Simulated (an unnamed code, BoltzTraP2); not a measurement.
**Carriers in KLiI2 (invented, CuAu-ordered zincblende type)**

How do electrons and holes move in KLiI2 (invented, CuAu-ordered zincblende type)? Find the band edges, their curvature and the transport coefficients against doping.

Method: DFT PBEsol, scalar-relativistic, plane waves, PAW, in the unnamed code.

### 1. Starting point

The structure is tetragonal, space group P-4m2 (No. 115). The conventional cell has a = 5.023 Å, b = 5.023 Å, c = 7.104 Å, α = 90.00°, β = 90.00°, γ = 90.00°. Nearest to Li lie 4 I at 3.08 Å. Nearest to K lie 4 I at 3.08 Å. Nearest to I lie 2 Li at 3.08 Å and 2 K at 3.08 Å. Farther neighbours and most contacts between anions are not listed.

### 2. A first look on a coarse mesh

A coarse mesh with broad smearing shows cheaply whether there is a gap and how far the cell is from rest. The later settings follow from it.

The input, input.yaml:

```yaml
crystal:
  lattice:
    - [5.02341, 0.0, 0.0]
    - [0.0, 5.02341, 0.0]
    - [0.0, 0.0, 7.10418]
  atoms:
    - { symbol: Li, position: [0.0, 0.0, 0.0] }
    - { symbol: K, position: [0.5, 0.5, 0.5] }
    - { symbol: I, position: [0.0, 0.5, 0.25] }
    - { symbol: I, position: [0.5, 0.0, 0.75] }
kpoints:
  mp_grid: { grid: [4, 4, 4] }
hamiltonian:
  xc: pbesol
scf:
  occupations: { method: gaussian, width: 0.1 }
output:
  forces: true
  stress: true
  eigenvalues: true
```

Run with:

```console
> dft run input.yaml --threads 2 --pin off --max-ram 5120MiB --backend cpu --events-out ev --progress --plain --runs-dir out
```

Numbers of over 12 decimals in the logs are rounded to 6 here.

The log of the run:

```text
Engine: dft, aarch64-unknown-linux-gnu
Pseudopotentials: kind: paw
Pseudopotential: Li, paw, valence charge 3, recommended cutoff 420 eV (normal), Li.paw
Pseudopotential: K, paw, valence charge 9, recommended cutoff 420 eV (normal), K.paw
Pseudopotential: I, paw, valence charge 17, recommended cutoff 420 eV (normal), I.paw
Functional definition: PBEsol
  exchange = pbesol_x
  correlation = pbesol_c
Crystal: 4 atoms, lattice volume = 179.271 Å³
Basis set: ecut = 420 eV, 3531 PW (Γ), exchange–correlation on 72×72×96 points (8 copies of the dense FFT grid, shifted against one another)
Bands: 28, of which v1, the nominal top of the filled ones, is band 23 counted from 1 (22 counted from 0)
Symmetry: 8 space group operations
Space group: P-4m2 (ITA 115), of the structure as read, at distance tolerance 5.6e-5 Å
k-points: 18 of 64 (time reversal used)
Non-local potential: Li, projectors of the file, l = 0: 3, l = 1: 2, l = 2: 1
Non-local potential: K, projectors of the file, l = 0: 3, l = 1: 2, l = 2: 2
Non-local potential: I, projectors of the file, l = 0: 2, l = 1: 2, l = 2: 2, l = 3: 2
PAW form: soft (Blöchl's): semilocal exchange-correlation on the pseudo side does not see the compensation charge
PAW frozen core: K, regenerated for the run's functional, and the local potential with it (the file was generated under x = pbe(κ = 0.804, μ = 0.219515), c = pbe(β = 0.066725))
PAW frozen core: I, regenerated for the run's functional, and the local potential with it (the file was generated under x = pbe(κ = 0.804, μ = 0.219515), c = pbe(β = 0.066725))
PAW one-centre angular grid: Li, 110 points (default); XC on 64 Gauss nodes
PAW one-centre angular grid: K, 110 points (default); XC on 64 Gauss nodes
PAW one-centre angular grid: I, 590 points (default); XC on 64 Gauss nodes
Initial density: superposition of atomic densities (neutral atoms: chi_scale 0, normalization atom), corrected by the library's trained network
Initial wavefunctions: pseudopotential atomic-orbital guess
Functional: x = pbesol(κ = 0.804, μ = 0.123457), c = pbesol(β = 0.046)
SCF iter   1: F=—  HF=-16588.088072 eV  |F-HF|=—  |Δ(HF+E_count)|=         —  Δρ=1.57e-3  dr2=3.29e-3  ethr=1.77e-3  ⟨swp⟩=8.3  Hψ=2616  notcnv=0
preconditioner: auto → Resta (q_TF=auto, 2.175 Å⁻¹)  ε∞=2.3  [insulator: Δε(μ)=3.972 eV  Ē_g=11.492 eV  σ=0.100 eV  W_gap=1.00  n_scr=36 (ndim 8)  ℏωp=13.0 eV  f_vac=0.260  D(μ)=0.00/eV (n_scr^D=0)  ε∞_Penn≈2.3]
SCF iter   2: F=—  HF=-16588.085565 eV  |F-HF|=—  |Δ(HF+E_count)|=   2.51e-3  Δρ=8.80e-4  dr2=8.57e-4  ethr=7.16e-6  ⟨swp⟩=2.0  Hψ=1070  notcnv=0
SCF iter   3: F=—  HF=-16588.085550 eV  |F-HF|=—  |Δ(HF+E_count)|=   1.51e-5  Δρ=2.63e-4  dr2=1.53e-4  ethr=1.86e-6  ⟨swp⟩=2.0  Hψ=900  notcnv=0
automatic band count: iteration 3 solves 27 bands in place of 28: the levels show a gap, and the empty bands left out lie too high to hold charge; the band table lists the bands solved (type scf.n_extra_bands for more)
SCF iter   4: F=—  HF=-16588.085495 eV  |F-HF|=—  |Δ(HF+E_count)|=   5.48e-5  Δρ=9.57e-5  dr2=2.17e-5  ethr=3.32e-7  ⟨swp⟩=2.0  Hψ=882  notcnv=0
SCF iter   5: F=—  HF=-16588.085523 eV  |F-HF|=—  |Δ(HF+E_count)|=   2.71e-5  Δρ=3.32e-5  dr2=2.42e-6  ethr=4.71e-8  ⟨swp⟩=2.0  Hψ=882  notcnv=0
SCF iter   6: F=—  HF=-16588.085524 eV  |F-HF|=—  |Δ(HF+E_count)|=   1.33e-6  Δρ=1.08e-5  dr2=3.07e-7  ethr=5.26e-9  ⟨swp⟩=2.0  Hψ=882  notcnv=0
SCF iter   7: F=-16588.085524 eV  HF=-16588.085524 eV  |F-HF|=7.68e-8  |Δ(HF+E_count)|=   3.38e-7  Δρ=3.62e-6  dr2=2.25e-8  ethr=2.17e-10  ⟨swp⟩=8.2  Hψ=2469  notcnv=0
SCF 1 converged in 7 iterations: F = -16588.085524 eV  dr2 = 2.25e-8
  greatest PAW one-centre occupation: 0.999 electrons in one spin orbital (limit 2), on the Li atom at site 0 (counted from 0), in its partial waves of l = 0
SCF converged after 7 iterations
Free energy (F): -16588.085524 eV
Harris-Foulkes:  -16588.085524 eV  (|F-HF|=7.68e-8)
Internal energy: -16588.085524 eV  (E = F + TS)
E sigma→0 (E₀):  -16588.085524 eV
Fermi energy:    2.658457 eV
--- Per-component energies (eV) ---
  E_band       = -1078.348997
  E_kinetic    = 655.126531
  E_local      = -5776.346599  (includes V_loc(G=0)·N_el)
  E_nonlocal   = -195.531814
  E_hartree    = 2775.563309
  E_xc         = -398.232619
  E_vxc        = -434.038024  (∫ρ·V_xc dr)
  E_paw        = -10256.585741  (= ΣΔE_a)
  E_vpaw       = -878.694485  (= ΣTr[D̂ρ^β])
  E_aug_tail   = 0.000010  (compensation charges beyond the density's cutoff)
  E_ewald      = -3393.010770
  E_core_change = 0.932169  (= ΣΔE_core)
  E_smearing   = -0.000000  (= −TS)
  E_closure    = 0.000000  (closes the sum)
  Σ components = -16588.085524   (vs F -16588.085524, Δ=0.00e0)
--- Forces (eV/Å), atoms counted from 1 ---
  atom   1  Li    -0.00000000     0.00000000     0.00000000
  atom   2  K     -0.00000000     0.00000000     0.00000000
  atom   3  I     -0.00000000     0.00000000    -1.11926798
  atom   4  I      0.00000000     0.00000000     1.11926798
  max |Σ_I F_I| component: 4.77e-18 eV/Å
--- Stress (GPa, compression-positive) ---
        1.076676       0.000000      -0.000000
        0.000000       1.076676       0.000000
       -0.000000       0.000000       1.049438
  P = ⅓ Tr σ = 1.0676 GPa (10.676 kbar)
--- Band table (eV; the first three rows and the last of 18) ---
  k-point 0: bands = [... 19 lower, 0.3885, 0.6352, 0.6594, 0.6594, 4.6396, 5.6176, 7.0292, 8.1297]
  k-point 1: bands = [... 19 lower, 0.3800, 0.4466, 0.6667, 0.6667, 5.0318, 5.8012, 7.1793, 8.1211]
  k-point 2: bands = [... 19 lower, 0.3720, 0.3720, 0.6736, 0.6736, 5.6385, 5.9104, 7.3811, 7.7848]
  k-point 17: bands = [... 19 lower, 0.1482, 0.2941, 0.3645, 0.3645, 6.3608, 6.3608, 7.4790, 7.6204]
```

The job ended after 3.7 s (2 threads of Arm Neoverse V2, shared host; peak memory 0.38 GiB; 7.2 s of CPU time).

A gap read on the k-mesh alone can miss the band edges.

Numbers from this step:

```yaml
free_energy: -16588.0855 eV
pressure: 1.068 GPa
energy_per_atom: -4147.0214 eV
volume_per_atom: 44.82 Å³
vbm_k: 0, 0, -0.5
cbm_k: 0, 0, 0
gap_on_the_ground_state_mesh: 3.966 eV
direct_gap_on_the_ground_state_mesh: 3.980 eV
```

Force by atom:

| atom | x (eV/Å) | y (eV/Å) | z (eV/Å) | size |
| --- | --- | --- | --- | --- |
| Li1 | 0.00 | 0.00 | 0.00 | 0.00 |
| K2 | 0.00 | 0.00 | 0.00 | 0.00 |
| I3 | 0.00 | 0.00 | -1.12 | 1.12 |
| I4 | 0.00 | 0.00 | 1.12 | 1.12 |

The cell starts compressed (1.1 GPa), and the mesh shows a gap of 3.97 eV.

### 3. Rough relaxation

The start is far from rest, so a rough relaxation on the coarse mesh comes first.

input.yaml, as its differences from that of step 2:

```diff
@@ -20 +20,6 @@
   eigenvalues: true
+relax:
+  adjacent_minimum: "off"
+  f_tol: 0.05
+  max_steps: 80
+  cell: { stress_tol: 0.5 }
```

The log of the run:

```text
[...]
Crystal: 4 atoms, lattice volume = 179.271 Å³
Basis set: ecut = 420 eV, 3531 PW (Γ), exchange–correlation on 72×72×96 points (8 copies of the dense FFT grid, shifted against one another)
Bands: 28, of which v1, the nominal top of the filled ones, is band 23 counted from 1 (22 counted from 0)
Symmetry: 8 space group operations
[...]
k-points: 18 of 64 (time reversal used)
[...]
SCF iter   1: F=—  HF=-16588.088072 eV  |F-HF|=—  |Δ(HF+E_count)|=         —  Δρ=1.57e-3  dr2=3.29e-3  ethr=1.77e-3  ⟨swp⟩=8.3  Hψ=2616  notcnv=0
[...]
SCF iter   7: F=-16588.085524 eV  HF=-16588.085524 eV  |F-HF|=8.02e-8  |Δ(HF+E_count)|=   3.43e-7  Δρ=3.60e-6  dr2=2.27e-8  ethr=2.17e-10  ⟨swp⟩=11.2  Hψ=2694  notcnv=0
SCF 1 converged in 7 iterations: F = -16588.085524 eV  dr2 = 2.27e-8
[...]
relax step   1: F+E_penalty+E_count = -16588.08552431 eV  Δ(F+E_penalty+E_count) = +0.000e0 eV  max|allowed force component| = 1.119e0 eV/Å  Δτ_max = 0.0000 Å  P = +1.068 GPa  Ω = 179.271 Å³  (7 SCF iters, dr2 threshold 1.00e-7 eV, accepted)
Crystal: 4 atoms, lattice volume = 181.213 Å³
Basis set: ecut = 420 eV, 3563 PW (Γ), exchange–correlation on 72×72×96 points (8 copies of the dense FFT grid, shifted against one another)
[...]
iter 1 solved again at ethr=6.52e-5 eV; its pass at ethr=3.10e-3 eV (dr2=3.00e-2 eV) is discarded
[...]
SCF iter   7: F=-16588.431233 eV  HF=-16588.431233 eV  |F-HF|=5.17e-10  |Δ(HF+E_count)|=   5.98e-8  Δρ=2.41e-6  dr2=2.30e-8  ethr=8.70e-10  ⟨swp⟩=4.9  Hψ=1834  notcnv=0
SCF 2 converged in 7 iterations: F = -16588.431233 eV  dr2 = 2.30e-8
relax step   2: F+E_penalty+E_count = -16588.43123302 eV  Δ(F+E_penalty+E_count) = -3.457e-1 eV  max|allowed force component| = 6.238e-1 eV/Å  Δτ_max = 0.1950 Å  P = +0.179 GPa  Ω = 181.213 Å³  energy of the carried Pulay correction = -1.179e-4 eV  (7 SCF iters, dr2 threshold 4.00e-7 eV, accepted)
Crystal: 4 atoms, lattice volume = 178.561 Å³
[...]
SCF iter   6: F=-16588.594741 eV  HF=-16588.594741 eV  |F-HF|=8.34e-8  |Δ(HF+E_count)|=   4.42e-6  Δρ=8.02e-6  dr2=2.04e-7  ethr=8.70e-10  ⟨swp⟩=10.2  Hψ=2711  notcnv=0
SCF 3 converged in 6 iterations: F = -16588.594741 eV  dr2 = 2.04e-7
relax step   3: F+E_penalty+E_count = -16588.59474108 eV  Δ(F+E_penalty+E_count) = -1.635e-1 eV  max|allowed force component| = 1.794e-1 eV/Å  Δτ_max = 0.1960 Å  P = -0.095 GPa  Ω = 178.561 Å³  energy of the carried Pulay correction = +4.347e-5 eV  (6 SCF iters, dr2 threshold 4.00e-7 eV, accepted)
[...]
relax step   4: F+E_penalty+E_count = -16588.61131749 eV  Δ(F+E_penalty+E_count) = -1.658e-2 eV  max|allowed force component| = 4.003e-2 eV/Å  Δτ_max = 0.0896 Å  P = -0.007 GPa  Ω = 175.609 Å³  energy of the carried Pulay correction = +2.259e-4 eV  (6 SCF iters, dr2 threshold 4.00e-7 eV, accepted)
[...]
SCF iter   4: F=-16588.611068 eV  HF=-16588.611068 eV  |F-HF|=1.09e-7  |Δ(HF+E_count)|=   8.77e-5  Δρ=1.11e-6  dr2=9.52e-10  ethr=8.70e-12  ⟨swp⟩=8.2  Hψ=2838  notcnv=0
SCF 5 converged in 4 iterations: F = -16588.611068 eV  dr2 = 9.52e-10
relax step   5: F+E_penalty+E_count = -16588.61106834 eV  Δ(F+E_penalty+E_count) = +2.492e-4 eV  max|allowed force component| = 3.976e-2 eV/Å  Δτ_max = 0.0000 Å  P = -0.007 GPa  Ω = 175.609 Å³  stress off target by 4.47e-2 GPa  SCF on the basis re-selected at this cell (its energy is not comparable with the rows above)  (4 SCF iters)
basis re-selected at this cell: Δ(F+E_penalty+E_count) = +2.492e-4 eV, ΔP = +0.000 GPa vs the last step (what re-selecting the basis moved, of the pressure what is left beyond the Pulay correction that the steps carried, after the strain that the cell walked since its last selection, with what the two solves' SCF thresholds leave and, on support functions, any second-order correction that the steps lacked; it is no m [...]
SCF converged after 4 iterations
Free energy (F): -16588.611068 eV
[...]
Internal energy: -16588.611068 eV  (E = F + TS)
E sigma→0 (E₀):  -16588.611068 eV
Fermi energy:    3.007913 eV
[...]
--- Forces (eV/Å), atoms counted from 1 ---
  atom   1  Li     0.00000000    -0.00000000    -0.00000000
  atom   2  K      0.00000000    -0.00000000    -0.00000000
  atom   3  I      0.00000000    -0.00000000     0.03976369
  atom   4  I     -0.00000000    -0.00000000    -0.03976369
  max |Σ_I F_I| component: 1.59e-16 eV/Å
--- Stress (GPa, compression-positive) ---
       -0.033093       0.000000       0.000000
        0.000000      -0.033093       0.000000
        0.000000       0.000000       0.044654
  P = ⅓ Tr σ = -0.0072 GPa (-0.072 kbar)
--- Band table (eV; the first three rows and the last of 18) ---
  k-point 0: bands = [... 19 lower, 0.2805, 0.9231, 1.1290, 1.1290, 4.8643, 5.7761, 7.0639, 8.4366, ... 1 higher]
  k-point 1: bands = [... 19 lower, 0.2717, 0.7388, 1.1394, 1.1394, 5.3030, 5.9902, 7.2299, 7.8140, ... 1 higher]
  k-point 2: bands = [... 19 lower, 0.2632, 0.5012, 1.1496, 1.1496, 6.0216, 6.2950, 6.8899, 7.7283, ... 1 higher]
  k-point 17: bands = [... 19 lower, 0.2868, 0.4725, 0.4725, 0.7711, 6.7176, 6.7176, 7.1674, 8.7607, ... 1 higher]
--- Relaxed structure (4 steps of the walk, 4 accepted, 1 SCFs on fresh bases) ---
  F+E_penalty+E_count = -16588.61106834 eV   max|allowed force component| = 3.976e-2 eV/Å   (the final SCF, on the basis selected at the relaxed cell)
  cell:  # Å, volume = 175.6085 Å³
    - [4.945406, 0.0, 0]
    - [0.0, 4.945406, 0.0]
    - [0, 0.0, 7.180285]
  atoms:
    - { symbol: Li, position: [0, 0.0, 1.9534679312481466e-18] }
    - { symbol: K, position: [0.5, 0.5, 0.5] }
    - { symbol: I, position: [0, 0.5, 0.182353] }
    - { symbol: I, position: [0.5, 0.0, 0.817647] }
```

Elapsed: 22 s, on 2 threads; peak memory 0.42 GiB.

The steps of the relaxation:

| step | energy less that of the first step (eV) | largest force component (eV/Å) | pressure (GPa) | volume (Å³) |
| --- | --- | --- | --- | --- |
| 1 | 0.0000 | 1.1193 | 1.07 | 179.27 |
| 2 | -0.3457 | 0.6238 | 0.18 | 181.21 |
| 3 | -0.5092 | 0.1794 | -0.10 | 178.56 |
| 4 | -0.5258 | 0.0400 | -0.01 | 175.61 |
| 5* | -0.5255 | 0.0398 | -0.01 | 175.61 |

Relaxation steps marked * repeat the geometry before them on a plane-wave basis chosen anew for their cell, so energy and pressure can jump there.

The run keeps the 8 symmetry operations that it works with, so distortions that break them were not tested.

| conventional cell, symmetrised | before | after | change |
| --- | --- | --- | --- |
| a (Å) | 5.023 | 4.945 | -1.6 % |
| b (Å) | 5.023 | 4.945 | -1.6 % |
| c (Å) | 7.104 | 7.180 | +1.1 % |
| volume (Å³/atom) | 44.82 | 43.90 | -2.0 % |

The atoms that moved most (Å, as changes of fractional coordinates times the final cell):

| atom | dx | dy | dz | length |
| --- | --- | --- | --- | --- |
| I4 | 0.000 | 0.000 | 0.486 | 0.486 |
| I3 | 0.000 | 0.000 | -0.486 | 0.486 |

This step gave:

```yaml
free_energy: -16588.6111 eV
pressure: -0.007177 GPa
energy_per_atom: -4147.1528 eV
volume_per_atom: 43.90 Å³
gap_on_the_ground_state_mesh: 3.715 eV
direct_gap_on_the_ground_state_mesh: 3.735 eV
```

The relaxation ends with a largest force component of 0.040 eV/Å and a pressure of -0.01 GPa.

### 4. Relaxation

Band edges move by tens of meV for each per cent of volume, so cell and ions are relaxed before anything is read from the bands.

The input, input.yaml:

```yaml
crystal:
  lattice:
    - [4.945406307, 0.0, 0.0]
    - [0.0, 4.945406307, 0.0]
    - [0.0, 0.0, 7.1802848452]
  atoms:
    - { symbol: Li, position: [0.0, 0.0, 0.0] }
    - { symbol: K, position: [0.5, 0.5, 0.5] }
    - { symbol: I, position: [0.0, 0.5, 0.1823532586] }
    - { symbol: I, position: [0.5, 0.0, 0.8176467414] }
kpoints:
  mp_grid: { grid: [6, 6, 4] }
hamiltonian:
  xc: pbesol
scf:
  occupations: { method: gaussian, width: 0.02 }
output:
  forces: true
  stress: true
  eigenvalues: true
relax:
  adjacent_minimum: "off"
  f_tol: 0.005
  max_steps: 80
  cell: { stress_tol: 0.05 }
```

The log of the run:

```text
[...]
Crystal: 4 atoms, lattice volume = 175.609 Å³
Basis set: ecut = 420 eV, 3451 PW (Γ), exchange–correlation on 72×72×96 points (8 copies of the dense FFT grid, shifted against one another)
Bands: 28, of which v1, the nominal top of the filled ones, is band 23 counted from 1 (22 counted from 0)
Symmetry: 8 space group operations
[...]
k-points: 30 of 144 (time reversal used)
[...]
--- Relaxed structure (6 steps of the walk, 6 accepted, 1 SCFs on fresh bases) ---
[...]
cell:  # Å, volume = 174.6742 Å³
    - [4.840652, 0.0, 0]
    - [0.0, 4.840652, 0.0]
    - [0, 0.0, 7.454542]
  atoms:
    - { symbol: Li, position: [0, 0.0, -1.2079767818239584e-19] }
    - { symbol: K, position: [0.5, 0.5, 0.5] }
    - { symbol: I, position: [0, 0.5, 0.188471] }
    - { symbol: I, position: [0.5, 0.0, 0.811529] }
[key lines of the parts left out:]
SCF converged after 9 iterations
Free energy (F): -16588.615375 eV
Fermi energy:    3.045169 eV
P = ⅓ Tr σ = -0.0026 GPa (-0.026 kbar)
```

Elapsed: 52 s, on 2 threads; peak memory 0.46 GiB.

Relaxation path:

| step | energy less that of the first step (eV) | largest force component (eV/Å) | pressure (GPa) | volume (Å³) |
| --- | --- | --- | --- | --- |
| 1 | 0.0000 | 0.0402 | -0.01 | 175.61 |
| 2 | -0.0011 | 0.0019 | -0.03 | 176.02 |
| 3 | -0.0016 | 0.0108 | -0.02 | 175.84 |
| 4 | -0.0034 | 0.0299 | 0.03 | 174.57 |
| 5 | -0.0039 | 0.0045 | -0.02 | 175.03 |
| 6 | -0.0040 | 0.0009 | 0.00 | 174.67 |
| 7* | -0.0039 | 0.0009 | 0.00 | 174.67 |

Relaxation steps marked * repeat the geometry before them on a plane-wave basis chosen anew for their cell, so energy and pressure can jump there.

Forces are held to the 8 operations that the run works with; a distortion that breaks them can't arise in this run.

| conventional cell, symmetrised | before | after | change |
| --- | --- | --- | --- |
| a (Å) | 4.945 | 4.841 | -2.1 % |
| b (Å) | 4.945 | 4.841 | -2.1 % |
| c (Å) | 7.180 | 7.455 | +3.8 % |
| volume (Å³/atom) | 43.90 | 43.67 | -0.5 % |

The atoms that moved most (Å, as changes of fractional coordinates times the final cell):

| atom | dx | dy | dz | length |
| --- | --- | --- | --- | --- |
| I4 | 0.000 | 0.000 | -0.046 | 0.046 |
| I3 | 0.000 | 0.000 | 0.046 | 0.046 |

The relaxed structure:

```xyz
4
Lattice="4.8407 0.0000 0.0000 0.0000 4.8407 0.0000 0.0000 0.0000 7.4545" Properties=species:S:1:pos:R:3 pbc="T T T"
Li    0.0000    0.0000    0.0000
K     2.4203    2.4203    3.7273
I     0.0000    2.4203    1.4050
I     2.4203    0.0000    6.0496
```

This step gave:

- free energy: -16588.6154 eV
- pressure: -0.002603 GPa
- energy per atom: -4147.1538 eV
- volume per atom: 43.67 Å³
- gap on the ground-state mesh: 3.696 eV
- direct gap on the ground-state mesh: 3.723 eV

The relaxation ends with a largest force component of 9.0e-4 eV/Å and a pressure of 0.00 GPa.

### 5. Tight relaxation

The runs that follow take small differences, which need a base closer to rest than an ordinary relaxation gives.

input.yaml, the sections that differ from step 4:

```yaml
crystal:
  lattice:
    - [4.8406521057, 0.0, 0.0]
    - [0.0, 4.8406521057, 0.0]
    - [0.0, 0.0, 7.4545418419]
  atoms:
    - { symbol: Li, position: [0.0, 0.0, 0.0] }
    - { symbol: K, position: [0.5, 0.5, 0.5] }
    - { symbol: I, position: [0.0, 0.5, 0.1884710348] }
    - { symbol: I, position: [0.5, 0.0, 0.8115289652] }
scf:
  occupations: { method: fixed }
relax:
  adjacent_minimum: "off"
  f_tol: 0.001
  max_steps: 60
  cell: { stress_tol: 0.01 }
# kpoints, hamiltonian, output: as in step 4
```

The log of the run:

```text
[...]
Crystal: 4 atoms, lattice volume = 174.674 Å³
Basis set: ecut = 420 eV, 3421 PW (Γ), exchange–correlation on 72×72×100 points (8 copies of the dense FFT grid, shifted against one another)
Bands: 28, of which v1, the nominal top of the filled ones, is band 23 counted from 1 (22 counted from 0)
Symmetry: 8 space group operations
[...]
k-points: 30 of 144 (time reversal used)
[...]
--- Relaxed structure (2 steps of the walk, 2 accepted, 1 SCFs on fresh bases) ---
[...]
cell:  # Å, volume = 174.6389 Å³
    - [4.840630, 0.0, 0]
    - [0.0, 4.840630, 0.0]
    - [0, 0.0, 7.453104]
  atoms:
    - { symbol: Li, position: [0, 0.0, 0] }
    - { symbol: K, position: [0.5, 0.5, 0.500000] }
    - { symbol: I, position: [0, 0.5, 0.188384] }
    - { symbol: I, position: [0.5, 0.0, 0.811616] }
[key lines of the parts left out:]
SCF converged after 8 iterations
Free energy (F): -16588.615375 eV
Fermi energy:    1.198972 eV
P = ⅓ Tr σ = -0.0004 GPa (-0.004 kbar)
```

Elapsed: 24 s, on 2 threads; peak memory 0.45 GiB.

Little changed from the start: no atom moved by 0.005 Å and no cell edge by 0.1 %.

This step gave:

| Quantity | Value |
| --- | --- |
| pressure | -3.73e-4 GPa |
| volume per atom | 43.66 Å³ |
| direct gap on the ground-state mesh | 3.722 eV |

(Part 1 of 3 ends here.)

[Launcher and loader lines and one remark on files are left out of these logs.]

[Logs are printed without paths, hosts, clocks, repeated set-up lines and the standing remarks that a program may print on its own settings, such as how far it seeks lower states.]

[Hosts, paths, dates, database ids (printed as entryN), source tags and the programs' standing remarks are cut or masked in the printed files.]
